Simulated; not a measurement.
# Quasiparticle gap of BAs (honeycomb bilayer), part 2 of 2

How far does one-shot GW move the PBE gap of BAs (honeycomb bilayer)?

PBE, then G0W0 on it, plane waves, PAW. Known limits of the many-body steps: not at the basis limit; coarse mesh for a sheet; no spin-orbit coupling.

So far. Step 2 (Bands along the symmetry lines): The gap is direct, at (0.333, 0.333, 0.000). Step 3 (One-shot GW): The gap on the mesh goes from 0.52 eV to 0.99 eV, a correction of +0.47 eV. Between the two edge states, bare exchange in place of the xc potential would open the gap by 4.28 eV, and correlation takes back 3.81 eV.

## 3. One-shot GW (continued)

Level of this step: G0W0 on PBE, plane waves, PAW; PAW set soft_1.

How the two edges are built up, in eV (the quasiparticle level is the starting level plus Σx plus Σc less Vxc):

| run | edge | start | Σx | Σc | Vxc | Z | QP |
| --- | --- | --- | --- | --- | --- | --- | --- |
| G0W0 | valence top | -4.88 | -13.69 | 0.69 | -12.70 | 0.66 | -5.17 |
| G0W0 | conduction bottom | -4.36 | -7.80 | -3.11 | -11.09 | 0.65 | -4.18 |

## 4. Spin-orbit coupling

Spin-orbit coupling can split or shift the edges; a non-collinear run measures by how much.

This step: DFT, PBE with spin-orbit coupling, plane waves, PAW; PAW set soft_1.

input.yaml

```yaml
crystal:
  lattice:
    - [3.371343881, 0.0, 0.0]
    - [-1.6856719405, 2.9196694459, 0.0]
    - [0.0, 0.0, 30.5]
  atoms:
    - { symbol: B, position: [0.3333333333, 0.6666666667, 0.4413039236] }
    - { symbol: As, position: [0.6666666667, 0.3333333333, 0.4398083649] }
    - { symbol: B, position: [0.0, 0.0, 0.5601916351] }
    - { symbol: As, position: [0.3333333333, 0.6666666667, 0.5584860113] }
  periodic: [true, true, false]
kpoints:
  mp_grid: { grid: [6, 6, 1] }
  band_path:
    path: [[0.0, 0.0, 0.0], [0.5, 0.0, 0.0], [0.3333333333, 0.3333333333, 0.0]]
    npoints: 1
hamiltonian:
  xc: pbe
  pseudopotentials: { kind: paw_fr, paw: { folder: soft_1 } }
scf:
  occupations: { method: fermi_dirac, width: 0.02 }
  n_extra_bands: 10
magnetization:
  noncollinear: true
  spin_orbit: true
output:
  eigenvalues: true
```

Run with:

```sh
$ dft run input.yaml --threads 4 --pin off --max-ram 17510MiB --backend cpu --events-out ev --progress --plain --runs-dir out
```

Numbers of over 12 decimals in the logs are rounded to 6 here.

The program printed:

```text
[...]
non-collinear run that drives no moment, with spin-orbit: no starting moment large enough to seed its density (crystal.atoms[].spin), no starting occupations that ask for one, no magnetisation constraint and no magnetic field, so the semilocal B_xc is pinned to zero
Crystal: 4 atoms, lattice volume = 300.218 Å³
Basis set: ecut = 420 eV, 5897 PW (Γ)
Bands: 46, of which v1, the nominal top of the filled ones, is band 36 counted from 1 (35 counted from 0)
Symmetry: 6 space group operations + 6 with time reversal
[...]
k-points: 7 of 36 (time reversal used)
Projection manifold: j_resolved (fully-relativistic pseudo-atomic orbitals)
[...]
SCF iter   1: F=—  HF=-10024.180335 eV  |F-HF|=—  |Δ(HF+E_count)|=         —  Δρ=3.37e-2  dr2=4.84e0  dr2_m=0.00e0 (ungated)  ethr=3.10e-3  |M|=0.00e0 ∫|m|=0.00e0 μB  |m|>n=0.0e0 m-floor=0.0e0 τ_xc=0.0e0  β_m=1.00  ⟨swp⟩=22.4  Hψ=2538  notcnv=0
[...]
spin=Noncollinear: LDOS preconditioning applied to the charge; magnetization (m_x, m_y, m_z) channels mix plain (no charge-response kernel on spin).
SCF iter   2: F=—  HF=-10024.875674 eV  |F-HF|=—  |Δ(HF+E_count)|=   6.95e-1  Δρ=3.51e-2  dr2=5.97e0  dr2_m=0.00e0 (ungated)  ethr=3.10e-3  |M|=0.00e0 ∫|m|=0.00e0 μB  |m|>n=0.0e0 m-floor=0.0e0 τ_xc=0.0e0  β_m=0.40  ⟨swp⟩=7.4  Hψ=800  notcnv=0  defer=38
[...]
spin=Noncollinear: Resta preconditioning applied to the charge; magnetization (m_x, m_y, m_z) channels mix plain (no charge-response kernel on spin).
SCF iter   3: F=—  HF=-10022.935892 eV  |F-HF|=—  |Δ(HF+E_count)|=    1.94e0  Δρ=7.79e-3  dr2=2.30e-1  dr2_m=0.00e0 (ungated)  ethr=3.10e-3  |M|=0.00e0 ∫|m|=0.00e0 μB  |m|>n=0.0e0 m-floor=0.0e0 τ_xc=0.0e0  β_m=0.54  ⟨swp⟩=5.6  Hψ=754  notcnv=0  defer=24
[...]
SCF iter  10: F=-10022.897372 eV  HF=-10022.897372 eV  |F-HF|=2.06e-8  |Δ(HF+E_count)|=   4.30e-8  Δρ=2.62e-6  dr2=4.12e-8  dr2_m=0.00e0 (ungated)  ethr=2.78e-10  |M|=0.00e0 ∫|m|=0.00e0 μB  |m|>n=0.0e0 m-floor=0.0e0 τ_xc=0.0e0  ⟨swp⟩=28.7  Hψ=2299  notcnv=0
SCF 1 converged in 10 iterations: F = -10022.897372 eV  dr2 = 4.12e-8
[...]
SCF converged after 10 iterations
Magnetization: |M| = 0.0000 μB,  M = (+0.0000, +0.0000, +0.0000) μB
Absolute magnetization: 0.0000 μB (∫|m|)
  site 0: m = (+0.0000, +0.0000, +0.0000) μB, |m| = 0.0000 μB  (R = 0.80 Å)
  site 1: m = (+0.0000, +0.0000, +0.0000) μB, |m| = 0.0000 μB  (R = 0.80 Å)
  site 2: m = (+0.0000, +0.0000, +0.0000) μB, |m| = 0.0000 μB  (R = 0.80 Å)
  site 3: m = (+0.0000, +0.0000, +0.0000) μB, |m| = 0.0000 μB  (R = 0.80 Å)
Free energy (F): -10022.897372 eV
[...]
Internal energy: -10022.897372 eV  (E = F + TS)
E sigma→0 (E₀):  -10022.897372 eV
Entropy (-TS):   -0.000000 eV (-0.000 meV/atom)
Fermi energy:    -4.617072 eV
[...]
--- Band table (eV; the first three rows and the last of 7) ---
  k-point 0: bands = [... 32 lower, -6.3906, -6.3906, -6.2472, -6.2472, -1.2913 (-1.2913°), -1.2913 (-1.2913°), -1.1467 (-1.1469°), -1.1467 (-1.1469°), ... 6 higher]
  k-point 1: bands = [... 32 lower, -7.2938, -7.2929, -7.0133, -7.0132, -1.4131 (-1.4131°), -1.4106 (-1.4106°), -1.0703 (-1.0703°), -1.0691 (-1.0691°), ... 6 higher]
  k-point 2: bands = [... 32 lower, -7.8613, -7.8589, -6.5659, -6.5651, -2.3599, -2.3359, -2.1064, -2.0965, ... 6 higher]
  k-point 6: bands = [... 32 lower, -5.4013, -5.4011, -4.8791, -4.8765, -4.3578, -4.3549, -3.7370, -3.7349, ... 6 higher]
  ° read free of the cell's end (the report's vacuum.weakly_bound_levels)
```

Wall time 15 s (4 threads of Arm Neoverse V1, shared host); peak memory 1.4 GiB; 57 s of CPU time.

This step gave:

| Quantity | Value |
| --- | --- |
| gap | 0.5187 eV |
| valence top at | K |
| conduction bottom at | K |
| least direct gap | 0.5187 eV |
| cell height | 30.50 Å |
| thickness between outer atoms | 3.672 Å |
| ionisation potential (top face) | 4.752 eV |
| electron affinity (top face) | 4.233 eV |

The gap is that of PBE.

With spin-orbit coupling the PBE gap goes from 0.520 eV to 0.519 eV, a change of −0.002 eV, read at the same corners and edge points and on the mesh. Added to the G0W0 gap, 0.989 eV, it gives 0.987 eV.

## 5. Summary of results

| Item | Value |
| --- | --- |
| PBE gap | 0.52 eV, direct |
| G0W0 gap on the mesh | 0.99 eV, from k = (0.333, 0.333, 0.000) to k = (0.333, 0.333, 0.000) |
| with the spin-orbit change | 0.99 eV |
| GW settings | 6×6×1 mesh, 442 empty bands, screening to 75 eV, PAW set soft_1 files |
| known limits | not at the basis limit; coarse mesh for a sheet |

What this shows: G0W0 changes the gap by +0.47 eV, from 0.52 eV to 0.99 eV on the mesh: the valence edge shifts by −0.29 eV and the conduction edge by +0.18 eV on the run's own scale; in a sheet such absolute shifts are far from their band limit. Z is 0.66 and 0.65 at the edges. The GW step took 4.4 min, about 59 times the 4.5 s of the PBE step. The run is at finite bands, cutoff and mesh; with a second rung (196 bands and 41 eV gave 0.97 eV, 460 bands and 75 eV 0.99 eV), a line in one over the bands estimates the limit at 1.00 eV on this mesh. The mesh in the plane is coarse for a sheet; gap and any exciton binding can still move on denser ones.

[Paths, hosts, dates, memory and timing lines, banners, echoed tables and standing remarks are left out of the program output.]

[Logs are printed without paths, hosts, clocks, repeated set-up lines and the standing remarks that a program may print on its own settings, such as how far it seeks lower states.]

[Runs of the session that timed out or met a known fault of the program may be left out.]

[Cells called generated may have been cut or substituted from an entry of the Crystallography Open Database or the Materials Project.]

[Hosts, paths, dates, database ids (printed as entryN), source tags and the programs' standing remarks are cut or masked in the printed files.]
